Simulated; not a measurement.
# Simulated STM of W(110)-(2x1) missing row, part 2 of 2

Aim: Tersoff-Hamann images and vacuum spectra of W(110)-(2x1) missing row.

Plane-wave DFT, PBE, built-in PAW (the session's first sound run).

So far, work function, upper face (eV): step 2 (relaxation) 3.77; step 3 (images and spectra) 3.77.

### 4. Another functional: hamiltonian.xc = "r2scan"

This step: plane-wave DFT, r2SCAN, built-in PAW; Tersoff-Hamann images, but for the change named below.

The geometry is kept and the functional is r2SCAN; other changes against the main runs: but for the change named below files and cutoff 420 → 500.

File input.yaml:

```yaml
crystal:
  lattice:
    - [5.4732805519, 0.0, 0.0]
    - [0.9122134253, 2.5801291957, 0.0]
    - [0.0, 0.0, 23.7033722856]
  atoms:
    - { symbol: W, position: [0.0, 0.0, 0.3585987638] }
    - { symbol: W, position: [0.5, 0.0, 0.3585987638] }
    - { symbol: W, position: [0.25, 0.5, 0.4528662546] }
    - { symbol: W, position: [0.75, 0.5, 0.4528662546] }
    - { symbol: W, position: [-0.0031778181, -0.001810738, 0.549211062] }
    - { symbol: W, position: [0.5031778181, 0.001810738, 0.549211062] }
    - { symbol: W, position: [0.25, 0.5, 0.6323414769] }
kpoints:
  mp_grid: { grid: [12, 24, 1] }
hamiltonian:
  xc: r2scan
scf:
  occupations: { method: fermi_dirac, width: 0.05 }
  convergence: { dr2_threshold: 1.0e-09 }
  n_extra_bands: 17
efield:
  axis: 3
  dipole_correction: true
  ramp_position: 0.97
  ramp_width: 0.06
output:
  band_densities: [{ e_range: [-0.7, 0] }, { e_range: [0, 0.7] }]
  write_potential: true
  write_density: true
  volumetric_format: npy
```

Command:

```bash
$ dft run input.yaml --threads 4 --pin off --max-ram 6144MiB --backend cpu --events-out ev --progress --plain --runs-dir out
```

Wall time 4 min (4 threads of Arm Neoverse V1, shared host); peak memory 4.4 GiB.

This step gave:

| Property | Result |
| --- | --- |
| energy at zero smearing | -72773.6055 eV |
| work function, upper face | 3.750 eV |
| work function, lower face | 4.943 eV |
| dipole along the normal | 0.09308 e·Å |
| decay constant at -0.7 V | 1.112 Å⁻¹ |
| decay constant at +0.7 V | 0.9894 Å⁻¹ |
| step between the vacuum levels | -1.193 eV |

The work function comes to 3.75 eV, -0.02 eV from the first level.

### 5. Another functional: hamiltonian.xc = "rpbe"

This step: plane-wave DFT, RPBE, built-in PAW; Tersoff-Hamann images, but for the change named below.

The geometry is kept and the functional is RPBE; other changes against the main runs: but for the change named below files.

Edit input.yaml of step 4 so:

```diff
@@ -16,3 +16,3 @@
 hamiltonian:
-  xc: r2scan
+  xc: rpbe
 scf:
```

It took 2.1 min on 4 threads; peak memory 3.1 GiB; 8.3 min of CPU time.

Numbers from this step:

- energy at zero smearing: -72776.3328 eV
- work function, upper face: 3.635 eV
- work function, lower face: 4.746 eV
- dipole along the normal: 0.08669 e·Å
- decay constant at -0.7 V: 1.049 Å⁻¹
- decay constant at +0.7 V: 0.9179 Å⁻¹
- step between the vacuum levels: -1.111 eV

The work function comes to 3.64 eV, -0.14 eV from the first level.

### 6. Varying the input

This step: plane-wave DFT, PBE, built-in PAW; Tersoff-Hamann images.

A run with a changed input: it repeats the earlier run that gave the images with kpoints.mp_grid.grid from [12, 24, 1] to [3, 6, 1]; its output block differs too.

Edit input.yaml of step 5 so:

```diff
@@ -14,5 +14,5 @@
 kpoints:
-  mp_grid: { grid: [12, 24, 1] }
+  mp_grid: { grid: [3, 6, 1] }
 hamiltonian:
-  xc: rpbe
+  xc: pbe
 scf:
```

Elapsed: 8.7 s, on 4 threads; peak memory 0.8 GiB.

| quantity | this run | earlier run | difference |
| --- | --- | --- | --- |
| work function, upper face (eV) | 3.901 | 3.772 | 0.13 |
| work function, lower face (eV) | 4.838 | 4.884 | -0.046 |
| dipole along the normal (e·Å) | 0.07314 | 0.08682 | -0.014 |
| decay constant at -0.7 V (Å⁻¹) | 1.067 | 1.082 | -0.015 |
| decay constant at +0.7 V (Å⁻¹) | 0.9713 | 0.9583 | 0.013 |

What moves beyond 0.01 in its unit (for the dipole 0.5 % and 5e-5 e·Å): dipole along the normal (-0.0137 e·Å), work function, upper face (+0.129 eV), work function, lower face (-0.046 eV), decay constant at -0.7 V (-0.0148 Å⁻¹) and decay constant at +0.7 V (+0.013 Å⁻¹).

The change shows in the results, which are not taken further.

### 7. A changed input

Another changed input: it repeats the earlier run that gave the images with scf.mixing.algorithm to broyden, scf.mixing.beta to 0.3, scf.mixing.ndim to 2, basis.xc_grid to 1 and basis.ecutrho_ratio to 12; its output block differs too.

Edit input.yaml of step 6 so:

```diff
@@ -14,3 +14,3 @@
 kpoints:
-  mp_grid: { grid: [3, 6, 1] }
+  mp_grid: { grid: [12, 24, 1] }
 hamiltonian:
@@ -21,2 +21,3 @@
   n_extra_bands: 17
+  mixing: { algorithm: broyden, beta: 0.3, ndim: 2 }
 efield:
@@ -31 +32,4 @@
   volumetric_format: npy
+basis:
+  xc_grid: 1
+  ecutrho_ratio: 12
```

Run time: 2.5 min. Hardware: 4 threads; peak memory 3.4 GiB; 9.7 min of CPU time.

Numbers from this step:

- energy at zero smearing: -72686.8811 eV
- work function, upper face: 3.772 eV
- work function, lower face: 4.884 eV
- dipole along the normal: 0.08682 e·Å
- decay constant at -0.7 V: 1.081 Å⁻¹
- decay constant at +0.7 V: 0.9572 Å⁻¹
- step between the vacuum levels: -1.113 eV

| quantity | this run | earlier run | difference |
| --- | --- | --- | --- |
| work function, upper face (eV) | 3.772 | 3.772 | 1.0e-4 |
| work function, lower face (eV) | 4.884 | 4.884 | 1.9e-4 |
| dipole along the normal (e·Å) | 0.08682 | 0.08682 | 7.0e-6 |
| decay constant at -0.7 V (Å⁻¹) | 1.081 | 1.082 | -9.9e-4 |
| decay constant at +0.7 V (Å⁻¹) | 0.9572 | 0.9583 | -0.0011 |

Nothing in the table moves by 0.01 in its unit (for the dipole 0.5 % and 5e-5 e·Å). The run took 16 SCF cycles against 11.

### 8. Outcome

```yaml
work_function: 3.77 eV
filled_states_sample_bias_minus_0p2_v_setpoint_the_mean_density_at_4_a: corrugation 0.67 Å, highest 1.4 Å off the nearest upper atom (W)
filled_states_sample_bias_minus_0p7_v_setpoint_the_mean_density_at_4_a: corrugation 0.64 Å, highest 1.4 Å off the nearest upper atom (W)
filled_states_sample_bias_minus_1p5_v_setpoint_the_mean_density_at_4_a: corrugation 0.63 Å, highest 1.4 Å off the nearest upper atom (W)
empty_states_sample_bias_plus_0p2_v_setpoint_the_mean_density_at_4_a: corrugation 0.57 Å, highest 1.4 Å off the nearest upper atom (W)
empty_states_sample_bias_plus_0p7_v_setpoint_the_mean_density_at_4_a: corrugation 0.64 Å, highest 1.4 Å off the nearest upper atom (W)
empty_states_sample_bias_plus_1p5_v_setpoint_the_mean_density_at_4_a: corrugation 0.59 Å, highest 1.4 Å off the nearest upper atom (W)
```

**Reading.** The bright spots lie over a site between the upper atoms in the filled states and over a site between the upper atoms in the empty states, with corrugations from 0.57 to 0.67 Å. Between 3 and 5 Å the density falls as exp(−2κz) with κ from 0.89 to 1.11 Å⁻¹, so the current drops by a factor of 5.9 to 9.1 per ångström. The Tersoff-Hamann model takes an s-wave tip and leaves out forces between tip and sample. Images nearer than 3 Å are at the edge of what it can describe. The in-plane cell was held at the value typed in, not relaxed. Spin-orbit coupling is left out, which matters for the bands of elements this heavy.

[Logs are printed without paths, hosts, clocks, repeated set-up lines and the standing remarks that a program may print on its own settings, such as how far it seeks lower states.]

[Hosts, paths, dates, database ids (printed as entryN), source tags and the programs' standing remarks are cut or masked in the printed files.]
